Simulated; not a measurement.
# Scatterers in a linear Pt chain, part 5 of 6

Which defect blocks the current most, and in which spin?

DFT PBEsol, plane waves, PAW; relaxation of a chain's period (the session's first sound run).

So far, transmission at the energy nearest the Fermi level, one spin: step 5 (transmission between the leads, 13 atoms) 1.72; step 8 (transmission between the leads, 13 atoms (run 2)) 2.02.

### 10. Relaxing the junction, 14 atoms

This step: DFT PBEsol, plane waves, PAW; relaxation of a junction in a chain, ends held.

System of this step: linear Pt chain, Li placed at the side, bridge site. The cell holds 14 atoms: 13 Pt and 1 Li. Cell: a = 7.500 Å, b = 7.500 Å, c = 30.182 Å, α = 90.0°, β = 90.0°, γ = 90.0°. Regions: held atoms, 8 atoms (8 Pt); free atoms, 6 atoms (5 Pt and 1 Li). Vacuum lies along a and b. The structure's axis is c.

6 atoms at the defect are free to relax, while 8 stay where the perfect chain has them, so that the ends still repeat as a lead.

Contents of input.yaml:

```yaml
crystal:
  lattice:
    - [7.5, 0.0, 0.0]
    - [0.0, 7.5, 0.0]
    - [0.0, 0.0, 30.1817164377]
  atoms:
    - { symbol: Pt, position: [0.5, 0.5, 0.0] }
    - { symbol: Pt, position: [0.5, 0.5, 0.076923077] }
    - { symbol: Pt, position: [0.5, 0.5, 0.153846154] }
    - { symbol: Pt, position: [0.5, 0.5, 0.230769231] }
    - { symbol: Pt, position: [0.5, 0.5, 0.307692308] }
    - { symbol: Pt, position: [0.5, 0.5, 0.384615385] }
    - { symbol: Pt, position: [0.5, 0.5, 0.461538462] }
    - { symbol: Pt, position: [0.5, 0.5, 0.538461538] }
    - { symbol: Pt, position: [0.5, 0.5, 0.615384615] }
    - { symbol: Pt, position: [0.5, 0.5, 0.692307692] }
    - { symbol: Pt, position: [0.5, 0.5, 0.769230769] }
    - { symbol: Pt, position: [0.5, 0.5, 0.846153846] }
    - { symbol: Pt, position: [0.5, 0.5, 0.923076923] }
    - { symbol: Li, position: [0.5, 0.796886888, 0.503444627] }
kpoints:
  mp_grid: { grid: [1, 1, 2] }
scf:
  occupations: { method: fermi_dirac, width: 0.05 }
hamiltonian:
  xc: pbesol
relax:
  constraints: [{ sites: [0, 1, 2, 3, 9, 10, 11, 12] }]
  f_tol: 0.03
  max_steps: 40
```

On the command line:

```
> dft run input.yaml --threads 4 --pin off --max-ram 8192MiB --backend cpu --events-out ev --progress --plain --runs-dir out
```

Numbers of over 12 decimals in the logs are rounded to 6 here.

Log:

```text
[...]
Crystal: 14 atoms, lattice volume = 1697.722 Å³
Basis set: ecut = 420 eV, 33221 PW (Γ), exchange–correlation on 108×108×432 points (8 copies of the dense FFT grid, shifted against one another)
Bands: 143, of which v1, the nominal top of the filled ones, is band 119 counted from 1 (118 counted from 0)
Symmetry: 2 space group operations
[...]
k-points: 2
[...]
SCF iter   1: F=—  HF=-161154.520420 eV  |F-HF|=—  |Δ(HF+E_count)|=         —  Δρ=7.66e-3  dr2=5.40e0  ethr=1.77e-3  ⟨swp⟩=6.0  Hψ=1038  notcnv=0  defer=7
[...]
SCF iter   7: F=-161154.381124 eV  HF=-161154.381131 eV  |F-HF|=7.45e-6  |Δ(HF+E_count)|=   7.42e-6  Δρ=1.62e-5  dr2=1.06e-5  ethr=9.49e-9  ⟨swp⟩=4.0  Hψ=880  notcnv=0
SCF 1 converged in 7 iterations: F = -161154.381124 eV  dr2 = 1.06e-5
[...]
relax step   1: F+E_penalty+E_count = -161154.38112375 eV  Δ(F+E_penalty+E_count) = +0.000e0 eV  max|allowed force component| = 3.723e-1 eV/Å  Δτ_max = 0.0000 Å  (7 SCF iters, dr2 threshold 2.25e-5 eV, accepted)
[...]
SCF iter   7: F=-161154.415927 eV  HF=-161154.415928 eV  |F-HF|=1.02e-6  |Δ(HF+E_count)|=   1.19e-6  Δρ=6.90e-6  dr2=1.60e-6  ethr=3.66e-9  ⟨swp⟩=4.0  Hψ=866  notcnv=0
SCF 2 converged in 7 iterations: F = -161154.415927 eV  dr2 = 1.60e-6
relax step   2: F+E_penalty+E_count = -161154.41592724 eV  Δ(F+E_penalty+E_count) = -3.480e-2 eV  max|allowed force component| = 1.653e-1 eV/Å  Δτ_max = 0.0876 Å  (7 SCF iters, dr2 threshold 8.66e-6 eV, accepted)
[...]
SCF iter   1: F=—  HF=-161154.702516 eV  |F-HF|=—  |Δ(HF+E_count)|=         —  Δρ=6.49e-3  dr2=8.10e-1  ethr=2.99e-4  ⟨swp⟩=1.0  Hψ=1122  notcnv=0  defer=15
eigensolver tolerance schedule calibrated: the retry pair's looser diagonalisation under-reported the residual by θ = 0.12 (0.12/decade); ethr = c·dr2/N_el runs at the constant in force after the calibration composes with the one it found (an armed cap, an earlier calibration), c = 6.7e-2
[...]
SCF iter   2: F=—  HF=-161154.680785 eV  |F-HF|=—  |Δ(HF+E_count)|=   2.17e-2  Δρ=3.97e-3  dr2=4.86e-1  ethr=2.30e-4  ⟨swp⟩=3.0  Hψ=515  notcnv=0  defer=15
[...]
SCF iter   8: F=-161154.546043 eV  HF=-161154.546043 eV  |F-HF|=4.83e-7  |Δ(HF+E_count)|=   4.12e-7  Δρ=4.18e-6  dr2=5.70e-7  ethr=4.85e-10  ⟨swp⟩=4.0  Hψ=884  notcnv=0
SCF 3 converged in 8 iterations: F = -161154.546043 eV  dr2 = 5.70e-7
[...]
relax step   3: F+E_penalty+E_count = -161154.54604257 eV  Δ(F+E_penalty+E_count) = -1.301e-1 eV  max|allowed force component| = 6.894e-1 eV/Å  Δτ_max = 0.1905 Å  (8 SCF iters, dr2 threshold 1.71e-6 eV, accepted)
[... from here on, the SCF cycles and remarks between the steps are left out ...]
relax step   4: F+E_penalty+E_count = -161154.72645601 eV  Δ(F+E_penalty+E_count) = -1.804e-1 eV  max|allowed force component| = 7.823e-1 eV/Å  Δτ_max = 0.2000 Å  (7 SCF iters, dr2 threshold 9.37e-5 eV, accepted)
relax step   5: F+E_penalty+E_count = -161154.80850825 eV  Δ(F+E_penalty+E_count) = -8.205e-2 eV  max|allowed force component| = 2.161e-1 eV/Å  Δτ_max = 0.1950 Å  (7 SCF iters, dr2 threshold 1.00e-4 eV, accepted)
relax step   6: F+E_penalty+E_count = -161154.84536075 eV  Δ(F+E_penalty+E_count) = -3.685e-2 eV  max|allowed force component| = 2.942e-1 eV/Å  Δτ_max = 0.1957 Å  (9 SCF iters, dr2 threshold 3.57e-6 eV, accepted)
relax step   7: F+E_penalty+E_count = -161154.88207027 eV  Δ(F+E_penalty+E_count) = -3.671e-2 eV  max|allowed force component| = 1.971e-1 eV/Å  Δτ_max = 0.1948 Å  (9 SCF iters, dr2 threshold 6.61e-6 eV, accepted)
relax step   8: F+E_penalty+E_count = -161154.89868730 eV  Δ(F+E_penalty+E_count) = -1.662e-2 eV  max|allowed force component| = 9.006e-2 eV/Å  Δτ_max = 0.1090 Å  (8 SCF iters, dr2 threshold 1.74e-5 eV, accepted)
relax step   9: F+E_penalty+E_count = -161154.90140278 eV  Δ(F+E_penalty+E_count) = -2.715e-3 eV  max|allowed force component| = 5.173e-2 eV/Å  Δτ_max = 0.1012 Å  (9 SCF iters, dr2 threshold 1.69e-6 eV, accepted)
relax step  10: F+E_penalty+E_count = -161154.90240240 eV  Δ(F+E_penalty+E_count) = -9.996e-4 eV  max|allowed force component| = 3.500e-2 eV/Å  Δτ_max = 0.0438 Å  (9 SCF iters, accepted)
SCF iter   1: F=—  HF=-161154.904556 eV  |F-HF|=—  |Δ(HF+E_count)|=         —  Δρ=4.62e-4  dr2=2.02e-3  ethr=5.62e-6  ⟨swp⟩=3.0  Hψ=688  notcnv=0  defer=19
[...]
SCF iter   8: F=-161154.902760 eV  HF=-161154.902760 eV  |F-HF|=5.96e-8  |Δ(HF+E_count)|=   9.49e-9  Δρ=9.64e-7  dr2=6.82e-8  ethr=4.22e-11  ⟨swp⟩=4.0  Hψ=822  notcnv=0
SCF 11 converged in 8 iterations: F = -161154.902760 eV  dr2 = 6.82e-8
relax step  11: F+E_penalty+E_count = -161154.90275968 eV  Δ(F+E_penalty+E_count) = -3.573e-4 eV  max|allowed force component| = 1.090e-2 eV/Å  Δτ_max = 0.0143 Å  (8 SCF iters, accepted)
SCF converged after 8 iterations
Free energy (F): -161154.902760 eV
[...]
Internal energy: -161154.721398 eV  (E = F + TS)
E sigma→0 (E₀):  -161154.812079 eV
Entropy (-TS):   -0.181362 eV (-12.954 meV/atom)
Fermi energy:    -2.560419 eV
[...]
--- Forces (eV/Å), atoms counted from 1 ---
  atom   1  Pt     0.00000000    -0.11646895     0.12984711
  atom   2  Pt     0.00000000    -0.04981372     0.20196727
  atom   3  Pt     0.00000000    -0.13188424     0.03198273
  atom   4  Pt     0.00000000     0.24525523     0.93881400
  atom   5  Pt     0.00000000    -0.00784735    -0.00446985
  atom   6  Pt     0.00000000     0.01089987     0.00520843
  atom   7  Pt     0.00000000    -0.00359536     0.00971684
  atom   8  Pt     0.00000000    -0.00299055    -0.00296912
  atom   9  Pt     0.00000000     0.00252644    -0.00205380
  atom  10  Pt     0.00000000    -0.24128407    -0.98645533
  atom  11  Pt     0.00000000     0.15790817     0.04829559
  atom  12  Pt     0.00000000     0.01390657    -0.20572898
  atom  13  Pt     0.00000000     0.11985526    -0.16330054
  atom  14  Li     0.00000000     0.00359284    -0.00084599
  max |Σ_I F_I| component: 6.01e-5 eV/Å
--- Relaxed structure (11 steps of the walk, 11 accepted, 0 SCFs on fresh bases) ---
  F+E_penalty+E_count = -161154.90275968 eV   max|allowed force component| = 1.090e-2 eV/Å
  atoms:
    - { symbol: Pt, position: [0.5, 0.5, 0.0] }
    - { symbol: Pt, position: [0.5, 0.5, 0.076923] }
    - { symbol: Pt, position: [0.5, 0.5, 0.153846] }
    - { symbol: Pt, position: [0.5, 0.5, 0.230769] }
    - { symbol: Pt, position: [0.5, 0.400826, 0.306601] }
    - { symbol: Pt, position: [0.5, 0.528557, 0.380096] }
    - { symbol: Pt, position: [0.5, 0.446777, 0.457270] }
    - { symbol: Pt, position: [0.5, 0.476672, 0.538163] }
    - { symbol: Pt, position: [0.5, 0.578154, 0.614673] }
    - { symbol: Pt, position: [0.5, 0.5, 0.692308] }
    - { symbol: Pt, position: [0.5, 0.5, 0.769230769] }
    - { symbol: Pt, position: [0.5, 0.5, 0.846154] }
    - { symbol: Pt, position: [0.5, 0.5, 0.923076923] }
    - { symbol: Li, position: [0.5, 0.747440, 0.491187] }
```

The job ended after 65 s (4 threads of Arm Neoverse V2, shared host; peak memory 2.4 GiB).

Step by step:

| step | energy less that of the first step (eV) | largest force component (eV/Å) |
| --- | --- | --- |
| 1 | 0.0000 | 0.3723 |
| 2 | -0.0348 | 0.1653 |
| 3 | -0.1649 | 0.6894 |
| 4 | -0.3453 | 0.7823 |
| 5 | -0.4274 | 0.2161 |
| 6 | -0.4642 | 0.2942 |
| 7 | -0.5009 | 0.1971 |
| 8 | -0.5176 | 0.0901 |
| 9 | -0.5203 | 0.0517 |
| 10 | -0.5213 | 0.0350 |
| 11 | -0.5216 | 0.0109 |

Forces are held to the 2 operations that the run works with; a distortion that breaks them can't arise in this run.

The atoms that moved most (Å):

| atom | dx | dy | dz | length |
| --- | --- | --- | --- | --- |
| Pt5 | 0.000 | -0.744 | -0.033 | 0.745 |
| Pt9 | 0.000 | 0.586 | -0.021 | 0.587 |
| Li14 | 0.000 | -0.371 | -0.370 | 0.524 |
| Pt7 | 0.000 | -0.399 | -0.129 | 0.419 |
| Pt6 | 0.000 | 0.214 | -0.136 | 0.254 |
| Pt8 | 0.000 | -0.175 | -0.009 | 0.175 |

Final coordinates:

```cif
data_structure
_symmetry_space_group_name_H-M 'P 1'
_symmetry_Int_Tables_number 1
_cell_length_a 7.5000
_cell_length_b 7.5000
_cell_length_c 30.1817
_cell_angle_alpha 90.000
_cell_angle_beta 90.000
_cell_angle_gamma 90.000
_cell_volume 1697.72
loop_
_atom_site_label
_atom_site_type_symbol
_atom_site_fract_x
_atom_site_fract_y
_atom_site_fract_z
_atom_site_occupancy
Pt1 Pt 0.50000 0.50000 0.00000 1
Pt2 Pt 0.50000 0.50000 0.07692 1
Pt3 Pt 0.50000 0.50000 0.15385 1
Pt4 Pt 0.50000 0.50000 0.23077 1
Pt5 Pt 0.50000 0.40083 0.30660 1
Pt6 Pt 0.50000 0.52856 0.38010 1
Pt7 Pt 0.50000 0.44678 0.45727 1
Pt8 Pt 0.50000 0.47667 0.53816 1
Pt9 Pt 0.50000 0.57815 0.61467 1
Pt10 Pt 0.50000 0.50000 0.69231 1
Pt11 Pt 0.50000 0.50000 0.76923 1
Pt12 Pt 0.50000 0.50000 0.84615 1
Pt13 Pt 0.50000 0.50000 0.92308 1
Li14 Li 0.50000 0.74744 0.49119 1
```

This step gave:

```yaml
energy_at_zero_smearing: -161154.8121 eV
```

The largest force component on a free atom ends at 0.011 eV/Å, under the limit of 0.03. Li ends nearest to Pt at 2.48 Å and Pt at 2.48 Å. 2 atoms of the wire itself, hydrogen apart, moved by over 0.45 Å, up to 0.74 Å.

### 11. Transmission, 14 atoms

This step: DFT PBEsol, plane waves, PAW; transmission of a junction in a chain.

The transmission is computed for this geometry in the same way.

Contents of input.yaml:

```yaml
crystal:
  lattice:
    - [7.5, 0.0, 0.0]
    - [0.0, 7.5, 0.0]
    - [0.0, 0.0, 30.1817164377]
  atoms:
    - { symbol: Pt, position: [0.5, 0.5, 0.0] }
    - { symbol: Pt, position: [0.5, 0.5, 0.076923077] }
    - { symbol: Pt, position: [0.5, 0.5, 0.153846154] }
    - { symbol: Pt, position: [0.5, 0.5, 0.230769231] }
    - { symbol: Pt, position: [0.5, 0.4008256221, 0.3066005522] }
    - { symbol: Pt, position: [0.5, 0.5285567345, 0.3800961411] }
    - { symbol: Pt, position: [0.5, 0.4467765473, 0.4572695483] }
    - { symbol: Pt, position: [0.5, 0.4766721996, 0.5381632817] }
    - { symbol: Pt, position: [0.5, 0.5781538779, 0.6146734483] }
    - { symbol: Pt, position: [0.5, 0.5, 0.692307692] }
    - { symbol: Pt, position: [0.5, 0.5, 0.769230769] }
    - { symbol: Pt, position: [0.5, 0.5, 0.846153846] }
    - { symbol: Pt, position: [0.5, 0.5, 0.923076923] }
    - { symbol: Li, position: [0.5, 0.7474398754, 0.4911865705] }
kpoints:
  mp_grid: { grid: [1, 1, 4] }
scf:
  occupations: { method: fermi_dirac, width: 0.05 }
hamiltonian:
  xc: pbesol
output:
  transmission:
    e_range: [-2, 2]
    de: 0.035
    kmesh: [1, 1]
    reduced_basis: true
    leads: [[12, 0]]
  dos: { projected: true, e_range: [-4, 3] }
  write_potential: true
  write_density: true
  volumetric_format: npy
```

Log:

```text
[...]
Crystal: 14 atoms, lattice volume = 1697.722 Å³
Basis set: ecut = 420 eV, 33221 PW (Γ)
Bands: 143, of which v1, the nominal top of the filled ones, is band 119 counted from 1 (118 counted from 0)
Symmetry: 2 space group operations
[...]
k-points: 3 of 4 (time reversal used)
[...]
SCF iter   1: F=—  HF=-161155.161130 eV  |F-HF|=—  |Δ(HF+E_count)|=         —  Δρ=1.05e-2  dr2=1.74e1  ethr=1.77e-3  ⟨swp⟩=6.3  Hψ=1658  notcnv=0  defer=15
[...]
SCF iter  12: F=-161154.908654 eV  HF=-161154.908654 eV  |F-HF|=2.40e-8  |Δ(HF+E_count)|=   2.01e-9  Δρ=9.75e-7  dr2=3.04e-8  ethr=4.22e-11  ⟨swp⟩=17.0  Hψ=1336  notcnv=0
SCF 1 converged in 12 iterations: F = -161154.908654 eV  dr2 = 3.04e-8
[...]
transmission: 38 of 228 steps passed
transmission: 76 of 228 steps passed
[...]
transmission: 228 of 228 steps passed
[...]
SCF converged after 12 iterations
Free energy (F): -161154.908654 eV
[...]
Internal energy: -161154.736720 eV  (E = F + TS)
E sigma→0 (E₀):  -161154.822687 eV
Entropy (-TS):   -0.171934 eV (-12.281 meV/atom)
Fermi energy:    -2.563424 eV
[...]
--- Band table (eV) ---
  k-point 0: bands = [... 115 lower, -2.8169, -2.7465, -2.6326, -2.5367, -2.4183, -2.3147, -2.2625, -2.2278, ... 20 higher]
  k-point 1: bands = [... 115 lower, -2.8241, -2.7886, -2.6534, -2.5651, -2.4442, -2.3759, -2.2548, -2.1575, ... 20 higher]
  k-point 2: bands = [... 115 lower, -2.7784, -2.7324, -2.6767, -2.5766, -2.5541, -2.3274, -2.2707, -2.1832, ... 20 higher]
--- Transmission ---
  basis      : 497 plane waves across, 38 finite elements along
  points     : 1, standing for a mesh of 1 x 1
  unconverged: the k-mesh may be too coarse, since an axis without vacuum has one point: set a kmesh with more there, and mesh_tolerance
[...]
filled         : 41.6 meV under the level at which it is neutral
    channels       : 4.000000e0 a spin
[...]
junction   : crystal 0 to crystal 0, -0.46 to 27.40 Å
    transmission   : 1.795357e0 a spin
[...]
conductance    : 2.4820e14 S/m² at 300 K (2.4819e14 on every other energy)
[...]
resistance     : 2.2140e-3 Ω µm² beyond half of each lead's own
```

It took 50 s on 4 threads; peak memory 2.8 GiB.

Numbers from this step:

```yaml
energy_at_zero_smearing: -161154.8227 eV
transmission_at_the_energy_nearest_the_fermi_level_one_spin: 1.795
step_of_the_lead_s_hamiltonian: 83.7 meV
conductance_of_the_junction: 1.802 G₀
```

Transmission, one spin against energy, zero at the Fermi level:

energy (eV), transmission, one spin and a bar from the least value:
```
   -2.000       2.00 ###########
   -1.790       2.27 #############
   -1.685       2.33 ##############
   -1.615       2.51 ###############
   -1.475       2.88 ##################
   -1.405       2.56 ################
   -1.265       3.55 #######################
   -1.195       3.96 ##########################
   -0.985       4.44 ##############################
   -0.810       3.09 ####################
   -0.600       2.50 ###############
   -0.390       2.03 ############
   -0.215       2.19 #############
   -0.005       1.80 ##########
    0.205       1.52 ########
    0.415       0.96 ###
    0.590       0.67 #
    0.800       0.57 
    1.010       0.52 
    1.185       0.70 #
    1.395       0.72 ##
    1.605       0.64 #
    1.815       0.53
```

Open channels of the lead, one spin against energy, zero at the Fermi level:

energy (eV), open channels of the lead, one spin and a bar from the least value:
```
   -2.000       3.00 ############
   -1.895       3.00 ############
   -1.790       4.00 ##################
   -1.685       4.00 ##################
   -1.615       6.00 ##############################
   -1.510       6.00 ##############################
   -1.405       6.00 ##############################
   -1.300       6.00 ##############################
   -1.195       6.00 ##############################
   -1.090       6.00 ##############################
   -0.985       6.00 ##############################
   -0.915       6.00 ##############################
   -0.810       6.00 ##############################
   -0.705       6.00 ##############################
   -0.600       6.00 ##############################
   -0.495       6.00 ##############################
   -0.390       4.00 ##################
   -0.285       4.00 ##################
   -0.215       4.00 ##################
   -0.110       4.00 ##################
   -0.005       4.00 ##################
    0.100       4.00 ##################
    0.205       4.00 ##################
    0.310       4.00 ##################
    0.415       4.00 ##################
    0.485       3.00 ############
    0.590       3.00 ############
    0.695       3.00 ############
    0.800       3.00 ############
    0.905       3.00 ############
    1.010       3.00 ############
    1.115       1.00 
    1.185       1.00 
    1.290       1.00 
    1.395       1.00 
    1.500       1.00 
    1.605       1.00 
    1.710       1.00 
    1.815       1.00 
    1.885       1.00
```

Projected DOS an atom over height of the atomic layer and energy from the Fermi level. Layers: Pt Pt Pt Pt Pt Pt Pt Li Pt Pt Pt Pt Pt Pt (hydrogen named only where alone); broadened by a Gaussian of 0.15 eV, since few k-points sample the long cell.

Values in states/eV, 22 rows by 14 columns, each cell a mean:
```
0.08 0.09 0.17 0.14 0.20 0.24 0.11 0.00 0.11 0.19 0.15 0.05 0.10 0.16
0.31 0.30 0.45 0.35 0.41 0.45 0.28 0.00 0.29 0.38 0.35 0.20 0.30 0.47
1.21 0.99 0.84 0.58 0.46 0.39 0.30 0.00 0.35 0.49 0.68 0.80 1.06 1.33
1.39 1.33 0.95 0.80 0.73 0.65 0.56 0.00 0.62 0.86 0.93 1.09 1.37 1.34
1.36 1.70 1.49 1.57 1.45 1.41 1.26 0.01 1.27 1.61 1.53 1.56 1.64 1.13
1.10 1.30 1.75 1.85 1.71 1.87 1.60 0.01 1.49 1.67 1.73 1.71 1.38 1.12
1.50 1.11 1.54 2.08 2.66 2.86 1.98 0.01 1.99 2.20 2.03 1.59 0.94 1.58
3.28 2.19 2.01 2.83 3.32 3.14 2.13 0.01 2.34 3.13 3.14 2.15 2.02 3.36
4.19 3.71 3.93 3.86 3.10 3.59 2.64 0.01 3.37 3.85 4.60 3.55 3.70 4.38
3.37 3.73 3.40 4.27 3.64 4.84 3.27 0.02 4.67 4.77 3.69 3.35 3.85 3.26
3.47 3.51 2.90 4.39 4.42 4.62 4.15 0.03 4.74 4.94 3.99 3.18 3.47 3.39
4.24 3.51 4.57 4.04 4.21 3.46 5.22 0.06 4.76 3.98 4.31 4.40 3.46 4.22
3.87 5.35 5.15 2.99 2.54 2.10 3.53 0.11 2.96 2.34 3.06 5.28 5.29 3.90
2.32 2.99 2.45 1.67 1.84 1.42 2.25 0.19 1.70 1.54 1.65 2.58 3.07 2.42
0.99 0.87 0.95 0.98 1.70 1.26 2.12 0.24 1.53 1.44 0.94 0.82 1.02 0.84
0.67 0.64 0.65 0.83 1.53 1.21 1.52 0.14 1.18 1.46 0.75 0.64 0.67 0.64
0.65 0.80 0.50 1.01 1.12 1.39 0.87 0.04 1.15 1.05 0.98 0.50 0.82 0.63
0.82 0.92 0.63 1.18 1.64 1.35 1.17 0.03 1.30 1.54 1.26 0.51 1.04 0.69
0.73 0.72 0.69 0.91 1.37 1.41 1.54 0.02 1.57 1.26 0.98 0.66 0.69 0.80
1.03 0.42 0.90 1.09 0.94 1.43 2.20 0.01 1.99 1.05 1.01 0.97 0.37 1.07
1.30 0.61 1.19 1.41 0.95 0.97 1.43 0.01 1.37 1.27 1.37 1.23 0.55 1.40
0.44 0.66 0.79 0.50 0.42 0.47 0.45 0.00 0.44 0.52 0.53 0.82 0.59 0.46
```
Columns: height of the atomic layer (Å) from 0 to 27.9 (not evenly spaced); rows upwards: energy from the Fermi level (eV) from -3.98 to 1.47.

The conductance is 1.80 G₀, with 4 channels a spin open in the lead. The lead's Hamiltonian steps by 83.7 meV, which the program calls too much for a lead. The largest term of the program's error estimate is 21 %.

[end of part 5 of 6]

[Logs are printed without paths, hosts, clocks, repeated set-up lines and the standing remarks that a program may print on its own settings, such as how far it seeks lower states.]

[Hosts, paths, dates, database ids (printed as entryN), source tags and the programs' standing remarks are cut or masked in the printed files.]
